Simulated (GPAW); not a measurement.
**GeSe (honeycomb monolayer): G0W0 on several meshes in GPAW**

Aim: the GW shift of GeSe (honeycomb monolayer) against the k mesh.

Method: LDA and many-body steps on it, plane waves, in GPAW 26.7.0.

Most raw output is cut from this account.

### 1. The starting structure

The cell holds 2 atoms: 1 Ge and 1 Se. Its edges and angles: a = 3.545 Å, b = 3.545 Å, c = 11.400 Å, α = 90.0°, β = 90.0°, γ = 120.0°. Vacuum lies along c.

Coordinates:

```
Ge Se
1.0
     3.54502    0.00000    0.00000
    -1.77251    3.07008    0.00000
     0.00000    0.00000   11.40000
Ge Se
1 1
Direct
  0.33333 0.66667 0.43653
  0.66667 0.33333 0.56346
```

The structure was relaxed with LDA. The runs that relaxed it are not among those shown.

### 2. Empty states on the mesh, 12×12×1 mesh, 211 bands

This step: GPAW 26.7.0; DFT, LDA, plane waves, PAW.

The sums over transitions need many empty states on a uniform mesh; this step solves for them.

run.py

```python
import json
import numpy as np
from gpaw.mpi import world
from gpaw import GPAW

calc = GPAW('gs.gpw').fixed_density(kpts={'size': (12, 12, 1), 'gamma': True},
    parallel={'domain': 1, 'band': 1},
    txt='nscf.txt')
calc.diagonalize_full_hamiltonian(nbands=211)
calc.write('full.gpw', mode='all')
res = {}
kpts = calc.get_ibz_k_points()
res['kpts'] = kpts
res['eigenvalues'] = [calc.get_eigenvalues(kpt=k) for k in range(len(kpts))]
res['n_electrons'] = calc.get_number_of_electrons()

if world.rank == 0:
    with open('result.json', 'w') as f:
        json.dump(res, f, default=lambda x: x.tolist())
```

Started as:

```console
> mpirun -n 4 gpaw python run.py
```

The job ended after 95 s (4 MPI ranks of Arm Neoverse V1, shared host; peak memory 3 GiB; 6.3 min of CPU time).

Numbers from this step:

```yaml
gap: 2.116 eV
k_of_the_valence_top: 0, 0, 0
k_of_the_conduction_bottom: 0.3333, 0, 0
least_direct_gap: 2.530 eV
k_points_computed: 19
lowest_point_of_the_top_converged_band_above_the_valence_top: 76.3861 eV
```

On this mesh the gap is 2.116 eV.

### 3. 12×12×1

Now the one-shot GW correction: screening in the RPA, then the self-energy of the levels asked for.

This step: G0W0 on LDA, plane waves, PAW.

run.py

```python
import json
import numpy as np
from gpaw.mpi import world
from gpaw.response.g0w0 import G0W0

gw = G0W0('full.gpw',
    filename='gw',
    kpts=[0, 8],
    bands=(3, 7),
    ecut=48,
    nbands=93,
    truncation='2D',
    integrate_gamma='sphere',
    q0_correction=True,
    frequencies={'type': 'nonlinear', 'domega0': 0.15, 'omega2': 15.0},
    eta=0.1,
    nblocksmax=True)
gw.calculate()
res = {mode: {k: v for k, v in r.items() if k != 'sigma_eskwn'}
       for mode, r in gw.all_results.items()}

if world.rank == 0:
    with open('result.json', 'w') as f:
        json.dump(res, f, default=lambda x: x.tolist())
```

Started as:

```console
> mpirun -n 4 gpaw python run.py
```

Wall time 2.4 min (4 MPI ranks); peak memory 1.5 GiB; 9.8 min of CPU time.

Numbers from this step:

```yaml
g0w0_gap_on_the_points_computed: 3.254 eV
least_direct_g0w0_gap_on_the_computed_points: 3.864 eV
z_at_the_valence_top: 0.7560
z_at_the_conduction_bottom: 0.7690
starting_gap_on_the_mesh: 2.116 eV
k_of_the_valence_top: 0, 0, 0
k_of_the_conduction_bottom: 0.3333, 0, 0
```

The gap on the mesh goes from 2.12 eV to 3.25 eV, a correction of +1.14 eV.

### 4. Empty states on the mesh, 6×6×1 mesh, 103 bands

This step: DFT, LDA, plane waves, PAW.

run.py

```python
import json
import numpy as np
from gpaw.mpi import world
from gpaw import GPAW

calc = GPAW('gs.gpw').fixed_density(kpts={'size': (6, 6, 1), 'gamma': True},
    nbands=120,
    convergence={'bands': 103},
    txt='nscf.txt')
calc.write('full.gpw', mode='all')
res = {}
kpts = calc.get_ibz_k_points()
res['kpts'] = kpts
res['eigenvalues'] = [calc.get_eigenvalues(kpt=k) for k in range(len(kpts))]
res['n_electrons'] = calc.get_number_of_electrons()

if world.rank == 0:
    with open('result.json', 'w') as f:
        json.dump(res, f, default=lambda x: x.tolist())
```

Started as:

```console
> mpirun -n 4 gpaw python run.py
```

Elapsed: 21 s, on 4 MPI ranks; peak memory 0.76 GiB.

This step gave:

```yaml
gap: 2.116 eV
k_of_the_valence_top: 0, 0, 0
k_of_the_conduction_bottom: 0.3333, 0, 0
least_direct_gap: 2.530 eV
k_points_computed: 7
lowest_point_of_the_top_converged_band_above_the_valence_top: 47.35 eV
```

On this mesh the gap is 2.116 eV.

### 5. 6×6×1

This step: G0W0 on LDA, plane waves, PAW.

run.py

```python
import json
import numpy as np
from gpaw.mpi import world
from gpaw.response.g0w0 import G0W0

gw = G0W0('full.gpw',
    filename='gw',
    kpts=[0, 3],
    bands=(3, 7),
    ecut=48,
    nbands=93,
    truncation='2D',
    integrate_gamma='sphere',
    q0_correction=True,
    frequencies={'type': 'nonlinear', 'domega0': 0.15, 'omega2': 15.0},
    eta=0.1,
    nblocksmax=True)
gw.calculate()
res = {mode: {k: v for k, v in r.items() if k != 'sigma_eskwn'}
       for mode, r in gw.all_results.items()}

if world.rank == 0:
    with open('result.json', 'w') as f:
        json.dump(res, f, default=lambda x: x.tolist())
```

Started as:

```console
> mpirun -n 4 gpaw python run.py
```

Elapsed: 20 s, on 4 MPI ranks; peak memory 1.2 GiB; 81 s of CPU time.

Numbers from this step:

| Quantity | Value |
| --- | --- |
| G0W0 gap on the points computed | 3.312 eV |
| least direct G0W0 gap on the computed points | 3.906 eV |
| Z at the valence top | 0.7642 |
| Z at the conduction bottom | 0.7646 |
| starting gap on the mesh | 2.116 eV |
| k of the valence top | 0, 0, 0 |
| k of the conduction bottom | 0.3333, 0, 0 |

Against G0W0 in GPAW (12×12×1 mesh, 93 bands, screening to 48 eV, full frequency, Hilbert transform), the gap moves by +0.057 eV.

### 6. The runs together

Times are wall times on 4 MPI ranks of Arm Neoverse V1, shared host, good to a factor of about two.

```csv
run,mesh,bands,screening cutoff (eV),DFT gap (eV),gap on the mesh (eV),direct (eV),time
12×12×1,12×12×1,93,48,2.116,3.254,3.864,2.4 min
6×6×1,6×6×1,93,48,2.116,3.312,3.906,20 s
```

### 7. Results

| Quantity | Value |
| --- | --- |
| 12×12×1 | 3.254 eV |
| 6×6×1 | 3.312 eV |
| known limits | not at the basis limit; no spin-orbit coupling |

In words: 6×6×1: +0.057 eV against 12×12×1. Bands and cutoff are finite, so the gap is not at the basis limit. The miss can reach some tenths of an eV and take either sign; the mesh is an error of its own. These stock PAW sets were not made for GW; the filled d or f shell of Ge and Se lies in the frozen core, which bears on start and correction. In the G0W0 runs levels were corrected at 2 k points alone, so a gap called «on the mesh» is the least over those, and an edge elsewhere would be missed. The many-body steps are scalar-relativistic: spin-orbit coupling is not in them.

[Paths, hosts, dates, memory and timing lines, banners, echoed tables and standing remarks are left out of the program output.]

[Logs are printed without paths, hosts, clocks, repeated set-up lines and the standing remarks that a program may print on its own settings, such as how far it seeks lower states.]

[Runs of the session that timed out or met a known fault of the program may be left out.]

[Hosts, paths, dates, database ids (printed as entryN), source tags and the programs' standing remarks are cut or masked in the printed files.]
